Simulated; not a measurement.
# Random alloy of the diamond Si-Ge line, x = 0.625 (64 atoms): cost and accuracy of settings, part 2 of 3

Aim: see how far forces, energy, pressure and gap of random alloy of the diamond Si-Ge line, x = 0.625 (64 atoms) move when the settings change, and what each change costs. A setting counts as converged where the r.m.s. difference of forces stays under 1 % of the r.m.s. force.

Kohn-Sham DFT, PBE, PAW (set soft_2), plane waves.

The cell: 40 Ge and 24 Si. The host structure and its lattice constant were typed by rule, without a check against the phase diagram. The Brillouin zone is sampled at Γ only, in a cell whose shortest periodic width is 11 Å.

So far. Step 3 (Support functions low): Forces differ from the reference by 0.27 meV/Å r.m.s., 0.072 % of their size, well within a tolerance of 1 %; the energy by -0.92 meV/atom. It took 1.9 min and 10 cycles; the reference's time can't be set against it, since the two runs asked for unlike analyses. The two runs also began from different starting densities, which bears on cycles and time.

## 5. Own harder PAW set (820 eV)

The potentials are swapped, which tests an error that a higher cutoff doesn't remove. Both sets freeze the same number of core electrons. Besides, the cutoff goes from 420 to 820 eV.

This step: Kohn-Sham DFT, PBE, PAW (dft set), plane waves.

input.yaml reads:

```yaml
crystal:
  lattice:
    - [11.30175, 0.0, 0.0]
    - [0.0, 11.30175, 0.0]
    - [0.0, 0.0, 11.30175]
  atoms:
    [... the 64 atom lines of step 2 ...]
kpoints:
  mp_grid: { grid: [1, 1, 1] }
hamiltonian:
  xc: pbe
  pseudopotentials: { kind: paw, source: dft }
scf:
  occupations: { method: gaussian, width: 0.05 }
output:
  forces: true
  stress: true
  populations: true
  dos:
    method: { smearing: { sigma: 0.15 } }
    de: 0.1
    projected: { site_lists: { Ge: [Ge], Si: [Si] } }
  eigenvalues: true
```

On the command line:

```bash
> dft run input.yaml --threads 4 --pin off --max-ram 8192MiB --backend cpu --events-out ev --progress --plain --runs-dir out
```

Numbers of over 12 decimals in the logs are rounded to 6 here.

The program printed:

```text
[...]
Crystal: 64 atoms, lattice volume = 1443.567 Å³
Basis set: ecut = 820 eV, 76957 PW (Γ), exchange–correlation on 216×216×216 points (8 copies of the dense FFT grid, shifted against one another)
Bands: 394, of which v1, the nominal top of the filled ones, is band 328 counted from 1 (327 counted from 0)
Symmetry: 1 space group operations
[...]
k-points: 1
[...]
SCF iter   1: F=—  HF=-187219.722503 eV  |F-HF|=—  |Δ(HF+E_count)|=         —  Δρ=3.90e-2  dr2=2.29e1  ethr=3.10e-3  ⟨swp⟩=12.0  Hψ=2280  notcnv=0
[...]
SCF iter  11: F=—  HF=-187215.531091 eV  |F-HF|=—  |Δ(HF+E_count)|=   2.86e-7  Δρ=2.81e-6  dr2=1.22e-7  ethr=1.40e-10  ⟨swp⟩=2.0  Hψ=667  notcnv=0  defer=55
SCF iter  12: F=-187215.531091 eV  HF=-187215.531091 eV  |F-HF|=9.90e-10  |Δ(HF+E_count)|=   1.04e-7  Δρ=6.03e-7  dr2=1.28e-8  ethr=1.52e-11  ⟨swp⟩=20.0  Hψ=3120  notcnv=0
SCF 1 converged in 12 iterations: F = -187215.531091 eV  dr2 = 1.28e-8
[...]
SCF converged after 12 iterations
Free energy (F): -187215.531091 eV
[...]
Internal energy: -187215.531091 eV  (E = F + TS)
E sigma→0 (E₀):  -187215.531091 eV
Fermi energy:    8.426746 eV
[...]
Σ components = -187215.531091   (vs F -187215.531091, Δ=0.00e0)
--- Forces (eV/Å), atoms counted from 1 ---
  atom   1  Ge     0.21536783    -0.12469780     0.71400239
  atom   2  Ge    -0.04168197     0.40263128    -0.27310842
  atom   3  Ge    -0.31822497     0.53489562     0.27616579
  atom   4  Si     0.26794612    -0.42394205    -0.46600151
[...]
atom  64  Ge     0.08344902    -0.13826085    -0.36779976
  max |Σ_I F_I| component: 7.01e-6 eV/Å
--- Stress (GPa, compression-positive) ---
       -0.116378      -0.166439       0.025718
       -0.166439      -0.114732      -0.013523
        0.025718      -0.013523      -0.118739
  P = ⅓ Tr σ = -0.1166 GPa (-1.166 kbar)
--- Band table (eV) ---
[...]
--- Löwdin populations: 64 sites ---
  site symbol       q [e]
     0     Ge     13.9631
     1     Ge     13.9921
     2     Ge     14.0428
[...]
63     Ge     13.9941
  spilling = 0.002600 (of n_electrons = 656.000000)
```

Wall time 77 s (4 threads of Arm Neoverse V1, shared host); peak memory 4.2 GiB.

Keys that differ from the reference: hamiltonian.pseudopotentials.kind = "paw" and hamiltonian.pseudopotentials.source = "dft".

Forces differ from the reference by 0.42 meV/Å r.m.s., 0.11 % of their size. It took 77 s and 12 cycles; the reference's time can't be set against it, since the two runs asked for unlike analyses.

## 6. Functional BLYP

BLYP pairs Becke exchange with LYP correlation, a common choice for molecules and liquids; it tends to underbind solids.

This step: Kohn-Sham DFT, BLYP, PAW (set soft_2), plane waves.

input.yaml: that of step 5 with these lines changed.

```diff
@@ -10,4 +10,3 @@
 hamiltonian:
-  xc: pbe
-  pseudopotentials: { kind: paw, source: dft }
+  xc: blyp
 scf:
```

The program printed:

```text
[...]
Crystal: 64 atoms, lattice volume = 1443.567 Å³
Basis set: ecut = 420 eV, 28257 PW (Γ), exchange–correlation on 160×160×160 points (8 copies of the dense FFT grid, shifted against one another)
Bands: 394, of which v1, the nominal top of the filled ones, is band 328 counted from 1 (327 counted from 0)
Symmetry: 1 space group operations
[...]
k-points: 1
[...]
SCF iter   1: F=—  HF=-187545.586840 eV  |F-HF|=—  |Δ(HF+E_count)|=         —  Δρ=6.11e-3  dr2=8.91e-1  ethr=1.77e-3  ⟨swp⟩=6.0  Hψ=1383  notcnv=0  defer=37
[...]
SCF iter   8: F=—  HF=-187545.184911 eV  |F-HF|=—  |Δ(HF+E_count)|=   9.20e-7  Δρ=4.91e-6  dr2=9.28e-7  ethr=6.16e-10  ⟨swp⟩=2.0  Hψ=661  notcnv=0  defer=61
SCF iter   9: F=-187545.184911 eV  HF=-187545.184911 eV  |F-HF|=8.17e-8  |Δ(HF+E_count)|=   1.09e-7  Δρ=1.32e-6  dr2=9.91e-8  ethr=1.52e-11  ⟨swp⟩=11.0  Hψ=2475  notcnv=0
SCF 1 converged in 9 iterations: F = -187545.184911 eV  dr2 = 9.91e-8
[...]
SCF converged after 9 iterations
Free energy (F): -187545.184911 eV
[...]
Internal energy: -187545.184911 eV  (E = F + TS)
E sigma→0 (E₀):  -187545.184911 eV
Fermi energy:    7.953571 eV
[...]
Σ components = -187545.184911   (vs F -187545.184911, Δ=0.00e0)
--- Forces (eV/Å), atoms counted from 1 ---
  atom   1  Ge     0.21368144    -0.12542281     0.72012418
  atom   2  Ge    -0.02610083     0.43464258    -0.29055648
  atom   3  Ge    -0.34109893     0.55954329     0.29683415
  atom   4  Si     0.29595896    -0.45222896    -0.45102313
[...]
atom  64  Ge     0.10057719    -0.12438546    -0.39483111
  max |Σ_I F_I| component: 2.15e-5 eV/Å
--- Stress (GPa, compression-positive) ---
        3.011002      -0.167427       0.025049
       -0.167427       3.012127      -0.019234
        0.025049      -0.019234       3.009555
  P = ⅓ Tr σ = 3.0109 GPa (30.109 kbar)
--- Band table (eV) ---
[...]
--- Löwdin populations: 64 sites ---
  site symbol       q [e]
     0     Ge     13.9643
     1     Ge     13.9939
     2     Ge     14.0457
[...]
63     Ge     13.9963
  spilling = 0.002713 (of n_electrons = 656.000000)
```

It took 24 s on 4 threads; peak memory 1.9 GiB; 94 s of CPU time.

Forces differ from the reference by 22 meV/Å r.m.s., 5.9 % of their size; the pressure by +3.1 GPa and the gap by -0.0059 eV.

## 7. Accuracy high

The program's preset is set to high. The cutoff stays at 420 eV, so this doesn't test the plane-wave basis.

This step: Kohn-Sham DFT, PBE, PAW (set soft_2), plane waves.

input.yaml: that of step 6 with these lines changed.

```diff
@@ -10,3 +10,3 @@
 hamiltonian:
-  xc: blyp
+  xc: pbe
 scf:
@@ -18,3 +18,3 @@
   dos:
-    method: { smearing: { sigma: 0.15 } }
+    method: { smearing: { sigma: 0.1 } }
     de: 0.1
@@ -22 +22,2 @@
   eigenvalues: true
+accuracy: high
```

The program printed:

```text
[...]
Crystal: 64 atoms, lattice volume = 1443.567 Å³
Basis set: ecut = 420 eV, 28257 PW (Γ), exchange–correlation on 180×180×180 points (8 copies of the dense FFT grid, shifted against one another)
Bands: 394, of which v1, the nominal top of the filled ones, is band 328 counted from 1 (327 counted from 0)
Symmetry: 1 space group operations
[...]
k-points: 1
[...]
SCF iter   1: F=—  HF=-187048.736902 eV  |F-HF|=—  |Δ(HF+E_count)|=         —  Δρ=2.07e-3  dr2=6.77e-2  ethr=1.77e-3  ⟨swp⟩=6.0  Hψ=1392  notcnv=0  defer=28
[...]
SCF iter  10: F=—  HF=-187048.706676 eV  |F-HF|=—  |Δ(HF+E_count)|=   1.58e-8  Δρ=3.63e-7  dr2=3.34e-9  ethr=9.48e-12  ⟨swp⟩=2.0  Hψ=667  notcnv=0
SCF iter  11: F=-187048.706676 eV  HF=-187048.706676 eV  |F-HF|=9.31e-10  |Δ(HF+E_count)|=   3.67e-9  Δρ=1.62e-7  dr2=2.58e-10  ethr=1.00e-12  ⟨swp⟩=4.0  Hψ=1119  notcnv=0
SCF 1 converged in 11 iterations: F = -187048.706676 eV  dr2 = 2.58e-10
[...]
SCF converged after 11 iterations
Free energy (F): -187048.706676 eV
[...]
Internal energy: -187048.706676 eV  (E = F + TS)
E sigma→0 (E₀):  -187048.706676 eV
Fermi energy:    7.563546 eV
[...]
Σ components = -187048.706676   (vs F -187048.706676, Δ=0.00e0)
--- Forces (eV/Å), atoms counted from 1 ---
  atom   1  Ge     0.21541349    -0.12480033     0.71418366
  atom   2  Ge    -0.04136396     0.40258205    -0.27355026
  atom   3  Ge    -0.31808192     0.53503447     0.27618370
  atom   4  Si     0.26862517    -0.42461634    -0.46590584
[...]
atom  64  Ge     0.08327604    -0.13837670    -0.36749538
  max |Σ_I F_I| component: 8.45e-7 eV/Å
--- Stress (GPa, compression-positive) ---
       -0.113763      -0.166939       0.025039
       -0.166939      -0.112171      -0.013782
        0.025039      -0.013782      -0.116597
  P = ⅓ Tr σ = -0.1142 GPa (-1.142 kbar)
--- Band table (eV) ---
[...]
--- Löwdin populations: 64 sites ---
  site symbol       q [e]
     0     Ge     13.9650
     1     Ge     13.9924
     2     Ge     14.0392
[...]
63     Ge     13.9943
  spilling = 0.002452 (of n_electrons = 656.000000)
```

Run time: 26 s. Hardware: 4 threads; peak memory 2 GiB; 1.7 min of CPU time.

Forces differ from the reference by 0.004 meV/Å r.m.s., 0.0011 % of their size, well within a tolerance of 1 %.

## 8. Functional revPBE

This functional strengthens the gradient correction of exchange, which tends to weaken binding against PBE.

This step: Kohn-Sham DFT, revPBE, PAW (set soft_2), plane waves.

input.yaml: that of step 7 with these lines changed.

```diff
@@ -10,3 +10,3 @@
 hamiltonian:
-  xc: pbe
+  xc: revpbe
 scf:
@@ -22,2 +22 @@
   eigenvalues: true
-accuracy: high
```

The program printed:

```text
[...]
Crystal: 64 atoms, lattice volume = 1443.567 Å³
Basis set: ecut = 420 eV, 28257 PW (Γ), exchange–correlation on 160×160×160 points (8 copies of the dense FFT grid, shifted against one another)
Bands: 394, of which v1, the nominal top of the filled ones, is band 328 counted from 1 (327 counted from 0)
Symmetry: 1 space group operations
[...]
k-points: 1
[...]
SCF iter   1: F=—  HF=-187265.471691 eV  |F-HF|=—  |Δ(HF+E_count)|=         —  Δρ=3.18e-3  dr2=9.41e-2  ethr=1.77e-3  ⟨swp⟩=6.0  Hψ=1392  notcnv=0  defer=28
[...]
SCF iter   8: F=—  HF=-187265.462734 eV  |F-HF|=—  |Δ(HF+E_count)|=   5.28e-6  Δρ=5.00e-6  dr2=3.43e-7  ethr=8.53e-10  ⟨swp⟩=2.0  Hψ=664  notcnv=0  defer=34
SCF iter   9: F=-187265.462735 eV  HF=-187265.462735 eV  |F-HF|=1.84e-8  |Δ(HF+E_count)|=   5.98e-7  Δρ=1.45e-6  dr2=9.38e-8  ethr=1.52e-11  ⟨swp⟩=12.0  Hψ=2124  notcnv=0
SCF 1 converged in 9 iterations: F = -187265.462735 eV  dr2 = 9.38e-8
[...]
SCF converged after 9 iterations
Free energy (F): -187265.462735 eV
[...]
Internal energy: -187265.462735 eV  (E = F + TS)
E sigma→0 (E₀):  -187265.462735 eV
Fermi energy:    7.667520 eV
[...]
Σ components = -187265.462735   (vs F -187265.462735, Δ=0.00e0)
--- Forces (eV/Å), atoms counted from 1 ---
  atom   1  Ge     0.21610066    -0.12542097     0.72795787
  atom   2  Ge    -0.03975142     0.41166307    -0.27921092
  atom   3  Ge    -0.32787473     0.54736698     0.28097841
  atom   4  Si     0.27808279    -0.43732418    -0.47005118
[...]
atom  64  Ge     0.08953356    -0.13775801    -0.37495406
  max |Σ_I F_I| component: 1.56e-5 eV/Å
--- Stress (GPa, compression-positive) ---
        1.124074      -0.173591       0.025643
       -0.173591       1.126328      -0.012607
        0.025643      -0.012607       1.124262
  P = ⅓ Tr σ = 1.1249 GPa (11.249 kbar)
--- Band table (eV) ---
[...]
--- Löwdin populations: 64 sites ---
  site symbol       q [e]
     0     Ge     13.9646
     1     Ge     13.9904
     2     Ge     14.0348
[...]
63     Ge     13.9923
  spilling = 0.002524 (of n_electrons = 656.000000)
```

Wall time 23 s (4 threads); peak memory 1.9 GiB; 87 s of CPU time.

Forces differ from the reference by 9.5 meV/Å r.m.s., 2.6 % of their size; the pressure by +1.2 GPa and the gap by +0.063 eV.

## 9. Cutoff 250 eV

The basis is cut, and this run measures the price in accuracy. It goes from 420 to 250 eV.

This step: Kohn-Sham DFT, PBE, PAW (set soft_2), plane waves.

input.yaml, the sections that differ from step 8:

```yaml
hamiltonian:
  xc: pbe
output:
  forces: true
  stress: true
  populations: true
  dos:
    method: { smearing: { sigma: 0.08 } }
    de: 0.1
    projected: { site_lists: { Ge: [Ge], Si: [Si] } }
  eigenvalues: true
basis:
  ecutwfc: "250 eV"
# crystal, kpoints, scf: as in step 8
```

The program printed:

```text
Warning: basis.ecutwfc = 250 eV is below the records' recommended 420 eV, and the density's cutoff is lower with it unless basis.ecutrho_ratio is high enough to keep the records' density cutoff: compare with a run at a higher cutoff
[...]
Crystal: 64 atoms, lattice volume = 1443.567 Å³
Basis set: ecut = 250 eV, 13037 PW (Γ), exchange–correlation on 120×120×120 points (8 copies of the dense FFT grid, shifted against one another)
Bands: 394, of which v1, the nominal top of the filled ones, is band 328 counted from 1 (327 counted from 0)
Symmetry: 1 space group operations
[...]
k-points: 1
[...]
SCF iter   1: F=—  HF=-187004.754688 eV  |F-HF|=—  |Δ(HF+E_count)|=         —  Δρ=5.30e-3  dr2=1.81e-1  ethr=1.77e-3  ⟨swp⟩=6.0  Hψ=1310  notcnv=0  defer=12
[...]
SCF iter  11: F=-187000.083056 eV  HF=-187000.083056 eV  |F-HF|=1.39e-8  |Δ(HF+E_count)|=   6.98e-9  Δρ=6.98e-7  dr2=3.34e-8  ethr=1.52e-11  ⟨swp⟩=11.0  Hψ=1698  notcnv=0
SCF 1 converged in 11 iterations: F = -187000.083056 eV  dr2 = 3.34e-8
[...]
SCF converged after 11 iterations
Free energy (F): -187000.083056 eV
[...]
Internal energy: -187000.083056 eV  (E = F + TS)
E sigma→0 (E₀):  -187000.083056 eV
Entropy (-TS):   -0.000000 eV (-0.000 meV/atom)
Fermi energy:    7.534761 eV
[...]
--- Forces (eV/Å), atoms counted from 1 ---
  atom   1  Ge     0.21482956    -0.11709565     0.75086457
  atom   2  Ge    -0.03755021     0.40885873    -0.28455422
  atom   3  Ge    -0.31954022     0.53516532     0.27989750
  atom   4  Si     0.27129323    -0.42917773    -0.47547811
  atom   5  Ge     0.04149303    -0.05481495     0.14504865
  atom   6  Ge    -0.30944720     0.87760539    -0.13011223
  atom   7  Si     0.28746402    -0.12396120     0.16524052
  atom   8  Ge     0.23731835    -0.18654122    -0.23859860
  atom   9  Si     0.26005113     0.17907881    -0.33826853
  atom  10  Si     0.19353278     0.26326933    -0.40866365
  atom  11  Ge     0.36664230    -0.87935146     0.44852564
  atom  12  Ge    -0.13689770    -0.42382413     0.06272942
  atom  13  Ge     0.03263617     0.06088088    -0.47925872
  atom  14  Ge    -0.39174903     0.17136876     0.15717231
[...]
atom  63  Ge     0.11499430    -0.27237262     0.09589360
  atom  64  Ge     0.09369717    -0.15901316    -0.38289873
  max |Σ_I F_I| component: 7.16e-5 eV/Å
--- Stress (GPa, compression-positive) ---
       -0.042079      -0.203936       0.043353
       -0.203936      -0.040642      -0.017471
        0.043353      -0.017471      -0.040821
  P = ⅓ Tr σ = -0.0412 GPa (-0.412 kbar)
--- Band table (eV) ---
[...]
--- Löwdin populations: 64 sites ---
  site symbol       q [e]
     0     Ge     13.9615
     1     Ge     13.9900
     2     Ge     14.0391
[...]
63     Ge     13.9918
  spilling = 0.002680 (of n_electrons = 656.000000)
```

Elapsed: 13 s, on 4 threads; peak memory 1 GiB; 49 s of CPU time.

The program notes that the cutoff lies under the one recommended for these potentials.

Forces differ from the reference by 18 meV/Å r.m.s., 4.9 % of their size, over a tolerance of 1 %; the energy by +760 meV/atom, the pressure by +0.073 GPa and the gap by -0.017 eV. The setting is coarser than the default on purpose.

## 10. Cutoff 300 eV

The basis is cut, and this run measures the price in accuracy. It goes from 420 to 300 eV.

input.yaml: that of step 9 with these lines changed.

```diff
@@ -18,3 +18,3 @@
   dos:
-    method: { smearing: { sigma: 0.08 } }
+    method: { smearing: { sigma: 0.15 } }
     de: 0.1
@@ -23,2 +23,2 @@
 basis:
-  ecutwfc: "250 eV"
+  ecutwfc: "300 eV"
```

The program printed:

```text
[...]
Crystal: 64 atoms, lattice volume = 1443.567 Å³
Basis set: ecut = 300 eV, 17071 PW (Γ), exchange–correlation on 128×128×128 points (8 copies of the dense FFT grid, shifted against one another)
Bands: 394, of which v1, the nominal top of the filled ones, is band 328 counted from 1 (327 counted from 0)
Symmetry: 1 space group operations
[...]
k-points: 1
[...]
SCF iter   1: F=—  HF=-187043.381934 eV  |F-HF|=—  |Δ(HF+E_count)|=         —  Δρ=2.36e-3  dr2=6.43e-2  ethr=1.77e-3  ⟨swp⟩=6.0  Hψ=1388  notcnv=0  defer=28
[...]
SCF iter  10: F=-187043.183675 eV  HF=-187043.183675 eV  |F-HF|=2.97e-9  |Δ(HF+E_count)|=   3.17e-9  Δρ=4.27e-7  dr2=3.32e-9  ethr=1.52e-11  ⟨swp⟩=3.0  Hψ=853  notcnv=0
SCF 1 converged in 10 iterations: F = -187043.183675 eV  dr2 = 3.32e-9
[...]
SCF converged after 10 iterations
Free energy (F): -187043.183675 eV
[...]
Internal energy: -187043.183675 eV  (E = F + TS)
E sigma→0 (E₀):  -187043.183675 eV
Fermi energy:    7.561212 eV
[...]
--- Forces (eV/Å), atoms counted from 1 ---
  atom   1  Ge     0.21508398    -0.12536230     0.70906256
  atom   2  Ge    -0.04148385     0.39597059    -0.26938646
  atom   3  Ge    -0.31438657     0.53043195     0.27363138
  atom   4  Si     0.26972163    -0.42398227    -0.46595286
  atom   5  Ge     0.05188990    -0.03822090     0.10756310
  atom   6  Ge    -0.27500328     0.81127318    -0.12451483
  atom   7  Si     0.28419254    -0.12123697     0.16113175
  atom   8  Ge     0.21529177    -0.18336002    -0.22200424
  atom   9  Si     0.25761128     0.18107179    -0.33470708
  atom  10  Si     0.19160326     0.26033395    -0.40812665
  atom  11  Ge     0.35568876    -0.82975288     0.40622278
  atom  12  Ge    -0.11503343    -0.38425061     0.04280198
  atom  13  Ge     0.02350390     0.05065761    -0.44396025
  atom  14  Ge    -0.36563166     0.16494728     0.14296140
[...]
atom  63  Ge     0.10876975    -0.27531862     0.07762705
  atom  64  Ge     0.08016968    -0.13756345    -0.36082086
  max |Σ_I F_I| component: 3.20e-5 eV/Å
--- Stress (GPa, compression-positive) ---
       -0.135846      -0.163534       0.021919
       -0.163534      -0.134562      -0.014241
        0.021919      -0.014241      -0.137338
  P = ⅓ Tr σ = -0.1359 GPa (-1.359 kbar)
--- Band table (eV) ---
[...]
--- Löwdin populations: 64 sites ---
  site symbol       q [e]
     0     Ge     13.9651
     1     Ge     13.9925
     2     Ge     14.0396
[...]
63     Ge     13.9944
  spilling = 0.002449 (of n_electrons = 656.000000)
```

Wall time 16 s (4 threads); peak memory 1.2 GiB; 59 s of CPU time.

Forces differ from the reference by 4.2 meV/Å r.m.s., 1.1 % of their size, over a tolerance of 1 %; the energy by +86 meV/atom and the pressure by -0.022 GPa. The setting is coarser than the default on purpose.

## 11. A changed input

The input is spoilt on purpose; the run shows how that looks.

This step: Kohn-Sham DFT, PBE, PAW (set soft_2), localised support functions (normal).

input.yaml, the sections that differ from step 10:

```yaml
scf:
  occupations: { method: gaussian, width: 0.05 }
  eigensolver: { kind: { support_functions: { accuracy: normal } } }
  max_iter: 100
output:
  forces: true
# crystal, kpoints, hamiltonian: as in step 10
# basis: removed
```

The program printed:

```text
Error: YAML parse error: error: line 77 column 47: unknown variant `normal`, expected one of low, medium, high
  --> <input>:77:47
   |
75 | scf:
76 |   occupations: { method: gaussian, width: 0.05 }
77 |   eigensolver: { kind: { support_functions: { accuracy: normal } } }
   |                                               ^ unknown variant `normal`, expected one of low, medium, high
78 |   max_iter: 100
79 | output:
   |
```

Elapsed: 0.02 s, on 4 threads; peak memory 0.022 GiB.

The run ended with an error.

The program's message: “Error: YAML parse error: error: line 77 column 47: unknown variant `normal`, expected one of low, medium, high”

The fault in the input: an unknown accuracy word (support_functions.accuracy = "normal"). The fix is to type low, medium or high.

[end of part 2 of 3]

[Logs are printed without paths, hosts, clocks, repeated set-up lines and the standing remarks that a program may print on its own settings, such as how far it seeks lower states.]

[Hosts, paths, dates, database ids (printed as entryN), source tags and the programs' standing remarks are cut or masked in the printed files.]
